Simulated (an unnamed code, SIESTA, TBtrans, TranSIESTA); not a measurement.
# Transport through Pd(111) with the stacking steps - - - -, part 2 of 5

Which level of theory is enough for the transmission of Pd(111) with the stacking steps - - - -? The current runs along the third cell vector; the first and last atoms are layers of the leads.

SIESTA 5.4.2, TranSIESTA 5.4.2, TBtrans 5.4.2 and the unnamed code; PBE, numerical atomic orbitals (DZP), PseudoDojo norm-conserving files converted to PSML; other levels are named step by step (the session's first sound run).

So far. Step 2 (Bulk run of the lead): SIESTA lists orbital radii in bohr. The longest on the lead's atoms, 7.50 bohr, is 3.97 Å, so two such orbitals overlap up to 7.94 Å; the nearest atoms of layers two apart are 9.24 Å apart. The projectors of the pseudopotentials let the Hamiltonian reach a little farther than the overlap. Step 3 (Self-consistent junction, 0 V, case PBE, DZP): The open region is not held to a fixed charge; it ends 8.1e-4 electron over neutrality, which is small.

In doubt: a PseudoDojo file used here is known to give poor structures and forces (step 4), which bears on pressures, cells, forces and phonons.

## (4) Transmission at zero bias, case PBE, DZP

This step: PBE, numerical atomic orbitals (DZP), PseudoDojo norm-conserving files converted to PSML; open system by non-equilibrium Green functions (TBtrans 5.4.2).

With the Hamiltonian fixed, the transmission follows on an energy grid along the real axis; no further self-consistency is needed.

TBT.fdf reads:

```
TS.Voltage 0 eV
%block TBT.k
  18 0 0 0.0
  0 18 0 0.0
  0 0 1 0.0
%endblock TBT.k
%block TBT.Contour.line
  from -1.02 eV to 1.02 eV
  delta 0.04 eV
  method mid-rule
%endblock TBT.Contour.line
TBT.T.Bulk true
TBT.DOS.Gf true
TBT.T.Eig 0
TBT.Elecs.Eta 0.0001 eV
%include DEV.fdf
```

Started as:

```console
> OMP_NUM_THREADS=1 mpirun -n 4 tbtrans TBT.fdf > dzp.tbt0.out
```

Numbers of over 12 decimals in the logs are rounded to 6 here.

Log:

```text
[set-up: chosen lines alone; mixer, timer, moment and ruler lines and repeats of a warning are left out throughout]
                           *  WELCOME TO TBtrans  *
reinit: Reading from file TBT.fdf
reinit: System Label: DEV
tbt: Number of transport k-points = 164
tbt: Electronic temperature (reference)             =  300.0000 K
tbt: No applied bias
tbt:           >> Electrodes <<
tbt: >> Left
tbt:   Chemical shift                               =    0.000000 eV
tbt:   Electronic temperature                       =  300.000000 K
tbt:   Electrode self-energy imaginary Eta          =  0.1000E-03 eV
tbt: >> Right
tbt:   Chemical shift                               =    0.000000 eV
tbt:   Electronic temperature                       =  300.000000 K
tbt:   Electrode self-energy imaginary Eta          =  0.1000E-03 eV
ts:              >> TBtrans contour <<
 Left principal cell is perfect!
 Right principal cell is perfect!
Region (11): [A]-device
  [ 4 -- 14 ]
  [ 1 -- 3 ]
  [ 4 -- 6 ]
  [ 15 -- 17 ]
  [ 12 -- 14 ]
Region (5): [TRI] device region
tbt: Estimated file size of DEV.TBT.nc: 10.411 MB
[...]
Currents (ensure entire Fermi function window):
Left -> Right, V [V] / I [A]:  0.00000     V /  0.00000     A
Left -> Right, V [V] / P [W]:  0.00000     V /  0.00000     W
```

This step gave:

| Quantity | Value |
| --- | --- |
| transmission at the Fermi level | 0.8410 |
| open channels of the lead | 1.390 |
| conductance | 0.8581 G₀ |
| conductance per area | 9.89e14 S/m² |

One spin. Table of transmission by energy, zero at the Fermi level:

| energy (eV) | transmission |
| --- | --- |
| -1.000 | 1.36 |
| -0.920 | 1.29 |
| -0.800 | 1.36 |
| -0.720 | 1.49 |
| -0.600 | 1.57 |
| -0.520 | 1.56 |
| -0.440 | 1.55 |
| -0.320 | 1.55 |
| -0.280 | 1.67 |
| -0.240 | 1.67 |
| -0.160 | 1.45 |
| -0.040 | 1.05 |
| 0.000 | 0.841 |
| 0.040 | 0.731 |
| 0.160 | 0.498 |
| 0.240 | 0.446 |
| 0.320 | 0.440 |
| 0.440 | 0.449 |
| 0.520 | 0.476 |
| 0.600 | 0.505 |
| 0.720 | 0.505 |
| 0.800 | 0.506 |
| 0.920 | 0.524 |
| 1.000 | 0.536 |

At the mean Fermi level; k in fractions of b1, b2. Transmission by k, the first 40 of 164 rows:

| k1 | k2 | weight | t |
| --- | --- | --- | --- |
| -0.4444 | 1.26e-17 | 0.006173 | 1.693 |
| -0.3889 | 1.55e-17 | 0.006173 | 0.9322 |
| -0.3333 | 3.09e-18 | 0.006173 | 1.998 |
| -0.2778 | 3.46e-18 | 0.006173 | 1.986 |
| -0.2222 | 6.31e-18 | 0.006173 | 1.839 |
| -0.1667 | 1.55e-18 | 0.006173 | 1.254 |
| -0.1111 | 3.15e-18 | 0.006173 | 0.9989 |
| -0.05556 | 1.58e-18 | 0.006173 | 0.9837 |
| 0 | 0 | 0.003086 | 0.9999 |
| 0.5 | -9.77e-18 | 0.003086 | 0.9309 |
| -0.4444 | 0.05556 | 0.006173 | 0.8757 |
| -0.3889 | 0.05556 | 0.006173 | 0.5996 |
| -0.3333 | 0.05556 | 0.006173 | 0.1946 |
| -0.2778 | 0.05556 | 0.006173 | 1.277 |
| -0.2222 | 0.05556 | 0.006173 | 0.873 |
| -0.1667 | 0.05556 | 0.006173 | 0.9435 |
| -0.1111 | 0.05556 | 0.006173 | 0.9956 |
| -0.05556 | 0.05556 | 0.006173 | 0.9983 |
| 0 | 0.05556 | 0.006173 | 0.9837 |
| 0.05556 | 0.05556 | 0.006173 | 0.9837 |
| 0.1111 | 0.05556 | 0.006173 | 0.9983 |
| 0.1667 | 0.05556 | 0.006173 | 0.9957 |
| 0.2222 | 0.05556 | 0.006173 | 0.9435 |
| 0.2778 | 0.05556 | 0.006173 | 0.873 |
| 0.3333 | 0.05556 | 0.006173 | 1.278 |
| 0.3889 | 0.05556 | 0.006173 | 0.1965 |
| 0.4444 | 0.05556 | 0.006173 | 0.5997 |
| 0.5 | 0.05556 | 0.006173 | 0.878 |
| -0.4444 | 0.1111 | 0.006173 | 0.9298 |
| -0.3889 | 0.1111 | 0.006173 | 0.9748 |
| -0.3333 | 0.1111 | 0.006173 | 0.6698 |
| -0.2778 | 0.1111 | 0.006173 | 0.03001 |
| -0.2222 | 0.1111 | 0.006173 | 0.9855 |
| -0.1667 | 0.1111 | 0.006173 | 0.9808 |
| -0.1111 | 0.1111 | 0.006173 | 0.9725 |
| -0.05556 | 0.1111 | 0.006173 | 0.9957 |
| 0 | 0.1111 | 0.006173 | 0.9989 |
| 0.05556 | 0.1111 | 0.006173 | 0.9983 |
| 0.1111 | 0.1111 | 0.006173 | 0.9989 |
| 0.1667 | 0.1111 | 0.006173 | 0.9956 |

Mulliken DOS an atom, one spin over height of the atomic layer and energy from the Fermi level.

Values in states/eV, 22 rows by 11 columns, each cell a mean:
```
0.09 0.09 0.09 0.09 0.08 0.09 0.09 0.09 0.09 0.09 0.09
0.09 0.09 0.09 0.08 0.08 0.08 0.09 0.09 0.09 0.10 0.10
0.08 0.08 0.08 0.08 0.08 0.08 0.08 0.08 0.08 0.08 0.09
0.08 0.08 0.08 0.08 0.08 0.08 0.08 0.08 0.08 0.08 0.08
0.11 0.10 0.10 0.10 0.11 0.10 0.10 0.10 0.11 0.10 0.11
0.20 0.18 0.16 0.20 0.22 0.20 0.17 0.18 0.20 0.20 0.19
0.15 0.18 0.17 0.18 0.17 0.18 0.17 0.18 0.15 0.13 0.13
0.11 0.13 0.14 0.13 0.12 0.13 0.13 0.13 0.11 0.10 0.11
0.33 0.26 0.22 0.16 0.17 0.16 0.22 0.26 0.31 0.35 0.40
0.78 0.70 0.61 0.50 0.55 0.50 0.61 0.70 0.76 0.72 0.67
1.03 1.09 1.06 0.86 0.82 0.86 1.06 1.09 0.98 0.93 1.01
1.67 1.57 2.15 2.45 2.29 2.45 2.15 1.57 1.60 1.51 1.51
1.56 1.54 1.53 1.51 1.56 1.51 1.54 1.54 1.49 1.54 1.60
1.45 1.36 1.35 1.38 1.38 1.38 1.35 1.37 1.41 1.41 1.44
1.09 1.07 1.02 0.99 0.96 0.99 1.02 1.07 1.06 0.99 1.01
0.90 0.96 0.98 0.93 0.82 0.93 0.98 0.96 0.87 0.91 1.01
0.72 0.82 0.85 0.83 0.65 0.84 0.85 0.82 0.71 0.78 0.78
0.92 1.04 1.05 1.01 0.85 1.01 1.05 1.04 0.89 0.93 0.99
1.02 0.95 0.97 1.02 1.03 1.02 0.97 0.95 0.99 1.01 1.04
0.82 0.86 0.86 0.87 0.76 0.87 0.86 0.87 0.80 0.85 0.85
0.81 0.79 0.79 0.80 0.77 0.80 0.79 0.79 0.79 0.80 0.85
0.89 0.74 0.74 0.79 0.93 0.79 0.74 0.74 0.88 0.81 0.86
```
Columns: height of the atomic layer (Å) from 7.96 to 30.7; rows upwards: energy from the Fermi level (eV) from -1 to 1.

One spin. The open channels of the lead by energy, zero at the Fermi level:

energy (eV), open channels of the lead and a bar from the least value:
```
   -1.000       1.87 ###########################
   -0.920       1.76 #########################
   -0.800       1.79 #########################
   -0.720       1.91 ############################
   -0.600       1.87 ###########################
   -0.520       1.74 ########################
   -0.440       1.89 ###########################
   -0.320       1.91 ############################
   -0.240       2.02 ##############################
   -0.160       2.03 ##############################
   -0.040       1.58 #####################
    0.000       1.39 ##################
    0.040       1.15 #############
    0.160       0.87 ########
    0.240       0.61 ###
    0.320       0.48 
    0.440       0.52 #
    0.520       0.52 #
    0.600       0.52 #
    0.720       0.52 #
    0.800       0.58 ##
    0.920       0.58 ##
    1.000       0.58 ##
```

One spin; device region. Table of density of states, device by energy, zero at the Fermi level; read off at these points:

energy (eV), density of states, device (states/eV) and a bar:
```
   -1.000        9.3 ##########
   -0.920        8.4 ########
   -0.800        8.6 #########
   -0.720       10.2 ##########
   -0.640       14.1 ###############
   -0.600        9.3 #########
   -0.520        7.9 ########
   -0.440        9.8 ##########
   -0.320       11.3 ############
   -0.240       14.6 ###############
   -0.160       17.2 ##################
   -0.040       27.6 ##############################
    0.000       14.2 ###############
    0.040       11.5 ############
    0.160        6.8 #######
    0.240        2.7 ##
    0.320        1.3 #
    0.440        2.2 ##
    0.520        1.9 #
    0.600        1.1 
    0.720        0.9 
    0.800        0.9 
    0.920        1.0 
    1.000        1.0
```

The conductance is 0.858 G0. By hand: With G0 = 2e²/h = 77.48 µS, G = 0.858 × 77.48 µS = 66.5 µS, a resistance of 15.0 kΩ a cell. Per area that is a resistance of 0.00101 Ω µm², or 0.384 fΩ m² once the contact resistance of the lead's 1.383 channels (thermal mean) is taken off.

## (5) The same cell by plane waves

This step: PBE, plane waves with PAW; transmission by layers (unnamed code).

Plane waves have no basis tied to the atoms, so this run checks the orbital bases from outside. It uses PAW potentials and a periodic cell whose end atoms stand for the leads. Level: PBE, plane waves with PAW; transmission by layers.

input.yaml reads:

```yaml
crystal:
  lattice:
    - [2.7860007179, 0.0, 0.0]
    - [1.3930003589, 2.4127473966, 0.0]
    - [0.0, 0.0, 38.6709210303]
  atoms:
    - { symbol: Pd, position: [0.0, 0.0, 0.0294117647] }
    - { symbol: Pd, position: [0.333333333, 0.333333333, 0.0882352941] }
    - { symbol: Pd, position: [0.666666667, 0.666666667, 0.1470588235] }
    - { symbol: Pd, position: [0.0, 0.0, 0.2058823529] }
    - { symbol: Pd, position: [0.333333333, 0.333333333, 0.2647058824] }
    - { symbol: Pd, position: [0.666666667, 0.666666667, 0.3235294118] }
    - { symbol: Pd, position: [0.333333333, 0.333333333, 0.3823529412] }
    - { symbol: Pd, position: [0.0, 0.0, 0.4411764706] }
    - { symbol: Pd, position: [0.666666667, 0.666666667, 0.5] }
    - { symbol: Pd, position: [0.333333333, 0.333333333, 0.5588235294] }
    - { symbol: Pd, position: [0.666666667, 0.666666667, 0.6176470588] }
    - { symbol: Pd, position: [0.0, 0.0, 0.6764705882] }
    - { symbol: Pd, position: [0.333333333, 0.333333333, 0.7352941176] }
    - { symbol: Pd, position: [0.666666667, 0.666666667, 0.7941176471] }
    - { symbol: Pd, position: [0.0, 0.0, 0.8529411765] }
    - { symbol: Pd, position: [0.333333333, 0.333333333, 0.9117647059] }
    - { symbol: Pd, position: [0.666666667, 0.666666667, 0.9705882353] }
kpoints:
  mp_grid: { grid: [10, 10, 1] }
hamiltonian:
  xc: pbe
scf:
  occupations: { method: fermi_dirac, width: 0.05 }
output:
  transmission: { leads: [[0, 3]], e_range: [-1.0, 1.0], de: 0.04, kmesh: [18, 18] }
  write_potential: true
  write_density: true
  volumetric_format: npy
```

Started as:

```console
> dft run input.yaml --threads 4 --pin off --max-ram 8192MiB --backend cpu --events-out ev --progress --plain --runs-dir out
```

Log:

```text
Engine: dft, x86_64-unknown-linux-gnu
Pseudopotentials: kind: paw
Pseudopotential: Pd, paw, valence charge 18, recommended cutoff 420 eV (normal), Pd.paw
Functional definition: PBE
  parameter kappa = 0.804
  parameter beta = 0.066725
  exchange = pbe_x(kappa = kappa, mu = beta*pi^2/3)
  correlation = pbe_c(beta = beta)
Crystal: 17 atoms, lattice volume = 259.943 Å³
Basis set: ecut = 420 eV, 5133 PW (Γ)
Bands: 184, of which v1, the nominal top of the filled ones, is band 153 counted from 1 (152 counted from 0)
Symmetry: 12 space group operations
Space group: P-3m1 (ITA 164), of the structure as read, at distance tolerance 6.4e-5 Å
k-points: 14 of 100
Non-local potential: Pd, projectors of the file, l = 0: 2, l = 1: 2, l = 2: 2, l = 3: 1
PAW form: soft (Blöchl's): semilocal exchange-correlation on the pseudo side does not see the compensation charge
PAW one-centre angular grid: Pd, 590 points (default); XC on 64 Gauss nodes
Initial density: superposition of atomic densities (neutral atoms: chi_scale 0, normalization atom), corrected by the library's trained network
Initial wavefunctions: pseudopotential atomic-orbital guess
Functional: x = pbe(κ = 0.804, μ = 0.219515), c = pbe(β = 0.066725)
SCF iter   1: F=—  HF=-118538.614745 eV  |F-HF|=—  |Δ(HF+E_count)|=         —  Δρ=4.89e-3  dr2=1.87e-1  ethr=1.77e-3  ⟨swp⟩=5.1  Hψ=8858  notcnv=0  defer=171
preconditioner: auto → Kerker (q_TF=auto, 2.803 Å⁻¹)  [metal: Δε(μ)=0.002 eV  Ē_g=8.596 eV  σ=0.050 eV  W_gap=0.01  n_scr=112 (ndim 8)  ℏωp=30.0 eV  f_vac=0.000  D(μ)=39.37/eV (n_scr^D=634)]
SCF iter   2: F=—  HF=-118538.613834 eV  |F-HF|=—  |Δ(HF+E_count)|=   9.11e-4  Δρ=2.36e-3  dr2=5.51e-2  ethr=6.11e-5  ⟨swp⟩=1.1  Hψ=2975  notcnv=0  defer=178
SCF iter   3: F=—  HF=-118538.614467 eV  |F-HF|=—  |Δ(HF+E_count)|=   6.33e-4  Δρ=3.68e-4  dr2=6.96e-3  ethr=1.80e-5  ⟨swp⟩=1.0  Hψ=2340  notcnv=0  defer=178
SCF iter   4: F=—  HF=-118538.614426 eV  |F-HF|=—  |Δ(HF+E_count)|=   4.12e-5  Δρ=1.59e-4  dr2=6.10e-4  ethr=2.28e-6  ⟨swp⟩=1.0  Hψ=2340  notcnv=0  defer=178
SCF iter   5: F=—  HF=-118538.614441 eV  |F-HF|=—  |Δ(HF+E_count)|=   1.49e-5  Δρ=3.43e-5  dr2=1.55e-4  ethr=1.99e-7  ⟨swp⟩=1.0  Hψ=2340  notcnv=0  defer=178
SCF iter   6: F=—  HF=-118538.614461 eV  |F-HF|=—  |Δ(HF+E_count)|=   1.99e-5  Δρ=1.50e-5  dr2=8.19e-7  ethr=5.07e-8  ⟨swp⟩=1.0  Hψ=2340  notcnv=0  defer=178
SCF iter   7: F=—  HF=-118538.614639 eV  |F-HF|=—  |Δ(HF+E_count)|=   1.79e-4  Δρ=5.63e-6  dr2=5.23e-6  ethr=3.27e-11  ⟨swp⟩=8.1  Hψ=7540  notcnv=0
SCF iter   8: F=—  HF=-118538.614639 eV  |F-HF|=—  |Δ(HF+E_count)|=   5.59e-9  Δρ=1.40e-6  dr2=1.08e-7  ethr=2.68e-10  ⟨swp⟩=1.0  Hψ=2340  notcnv=0
SCF iter   9: F=-118538.614639 eV  HF=-118538.614639 eV  |F-HF|=3.13e-8  |Δ(HF+E_count)|=  1.16e-10  Δρ=4.46e-7  dr2=3.14e-8  ethr=3.27e-11  ⟨swp⟩=1.0  Hψ=2632  notcnv=0
SCF 1 converged in 9 iterations: F = -118538.614639 eV  dr2 = 3.14e-8
  greatest PAW one-centre occupation: 0.999 electrons in one spin orbital (limit 2), on the Pd atom at site 10 (counted from 0), in its partial waves of l = 0
transmission: 237 of 2368 steps passed
transmission: 474 of 2368 steps passed
[...]
transmission: 2368 of 2368 steps passed
SCF converged after 9 iterations
Free energy (F): -118538.614639 eV
Harris-Foulkes:  -118538.614639 eV  (|F-HF|=3.13e-8)
Internal energy: -118538.296621 eV  (E = F + TS)
E sigma→0 (E₀):  -118538.455630 eV
Entropy (-TS):   -0.318019 eV (-18.707 meV/atom)
Fermi energy:    18.888687 eV
--- Per-component energies (eV) ---
  E_band       = -2565.602627
  E_kinetic    = 8724.916088
  E_local      = -30591.493815  (includes V_loc(G=0)·N_el)
  E_nonlocal   = 3692.986408
  E_hartree    = 12400.600610
  E_xc         = -2864.470893
  E_vxc        = -3593.525588  (∫ρ·V_xc dr)
  E_paw        = -63753.806817  (= ΣΔE_a)
  E_vpaw       = -5599.689571  (= ΣTr[D̂ρ^β])
  E_aug_tail   = 0.003403  (compensation charges beyond the density's cutoff)
  E_ewald      = -46147.031605
  E_smearing   = -0.318019  (= −TS)
  E_closure    = -0.000000  (closes the sum)
  Σ components = -118538.614639   (vs F -118538.614639, Δ=0.00e0)
--- Band table (eV; the first three rows and the last of 14) ---
  k-point 0: bands = [... 149 lower, 17.8892, 18.0999, 18.0999, 18.1548, 18.1548, 18.3888, 18.3888, 18.4430, ... 27 higher]
  k-point 1: bands = [... 149 lower, 17.8838, 17.9409, 17.9739, 17.9799, 18.0666, 18.2772, 18.2895, 18.3006, ... 27 higher]
  k-point 2: bands = [... 149 lower, 17.9409, 18.0528, 18.1954, 18.2259, 18.2609, 18.3893, 18.4401, 18.5265, ... 27 higher]
  k-point 13: bands = [... 149 lower, 18.7889, 18.8680, 18.8874, 18.9358, 23.1714, 23.2439, 23.2442, 23.4737, ... 27 higher]
--- Transmission ---
  basis      : 61 plane waves across, 64 finite elements along
  points     : 37, standing for a mesh of 18 x 18
  energies   : 51 from -1.000000 to 1.000000 eV about the Fermi level, 0.040000 eV apart; the leads are filled to 0.000000 eV, and channels, transmission and decay are at 0.000000 eV
  crystal 0  : Pd3, at the sites [0, 3], period 6.8243 Å, over 31.85 Å; its Hamiltonian steps by up to 3.2 meV
    offset         : up to 0.0000 Å between an atom of the period and one for which it stands
    channels       : 1.429012e0 a spin
    conductance    : none, the energies end too early or step too widely for 300 K: set another output.transmission.e_range or a lower de, or, where they end at an eighth of basis.ecutwfc, a higher one
    slowest decay  : 0.1722 /Å at (-0.3333, 0.3333)
  junction   : crystal 0 to crystal 0, -1.58 to 30.27 Å
    transmission   : 8.713578e-1 a spin
    conductance    : none, the energies end too early or step too widely for 300 K: set another output.transmission.e_range or a lower de, or, where they end at an eighth of basis.ecutwfc, a higher one
```

It took 44 s on 4 threads; peak memory 1.3 GiB; 2.1 min of CPU time.

In the SCF lines HF is the Harris–Foulkes energy and dr2 the Hartree energy of the density residual, in eV; the loop may stop once dr2 is under the threshold and the program's other checks hold. Hψ counts applications of the Hamiltonian.

Numbers from this step:

| Quantity | Value |
| --- | --- |
| free energy | -118538.6146 eV |
| transmission at the Fermi level | 0.8714 |

One spin. The transmission by energy, zero at the Fermi level:

| energy (eV) | transmission |
| --- | --- |
| -1.000 | 1.28 |
| -0.920 | 1.27 |
| -0.880 | 1.26 |
| -0.800 | 1.37 |
| -0.720 | 1.46 |
| -0.640 | 1.53 |
| -0.600 | 1.56 |
| -0.520 | 1.49 |
| -0.440 | 1.52 |
| -0.360 | 1.55 |
| -0.320 | 1.66 |
| -0.280 | 1.72 |
| -0.240 | 1.69 |
| -0.160 | 1.41 |
| -0.120 | 1.12 |
| -0.040 | 1.04 |
| 0.000 | 0.871 |
| 0.040 | 0.741 |
| 0.120 | 0.560 |
| 0.160 | 0.531 |
| 0.240 | 0.445 |
| 0.320 | 0.444 |
| 0.360 | 0.428 |
| 0.440 | 0.457 |
| 0.520 | 0.503 |
| 0.600 | 0.504 |
| 0.640 | 0.504 |
| 0.720 | 0.507 |
| 0.800 | 0.524 |
| 0.880 | 0.532 |
| 0.920 | 0.542 |
| 1.000 | 0.567 |

One spin. Table of open channels of the lead by energy, zero at the Fermi level:

energy (eV), open channels of the lead and a bar from the least value:
```
   -1.000       1.76 #########################
   -0.920       1.72 ########################
   -0.800       1.83 ##########################
   -0.720       1.91 ############################
   -0.600       1.78 #########################
   -0.520       1.74 #########################
   -0.440       1.81 ##########################
   -0.320       1.98 #############################
   -0.240       1.98 #############################
   -0.160       2.02 ##############################
   -0.040       1.62 ######################
    0.000       1.43 ##################
    0.040       1.15 #############
    0.160       0.87 ########
    0.240       0.65 ###
    0.320       0.48 
    0.440       0.56 #
    0.520       0.52 #
    0.600       0.54 #
    0.720       0.58 ##
    0.800       0.58 ##
    0.920       0.58 ##
    1.000       0.61 ###
```

The transmission at the Fermi level is 0.871.

At the Fermi level the transmission is 0.871.

(Part 2 of 5 ends here.)

[Logs are printed without paths, hosts, clocks, repeated set-up lines and the standing remarks that a program may print on its own settings, such as how far it seeks lower states.]

[Hosts, paths, dates, database ids (printed as entryN), source tags and the programs' standing remarks are cut or masked in the printed files.]

[The hand estimate by Mott's formula is printed only where it lies within 25 % of the full integral.]
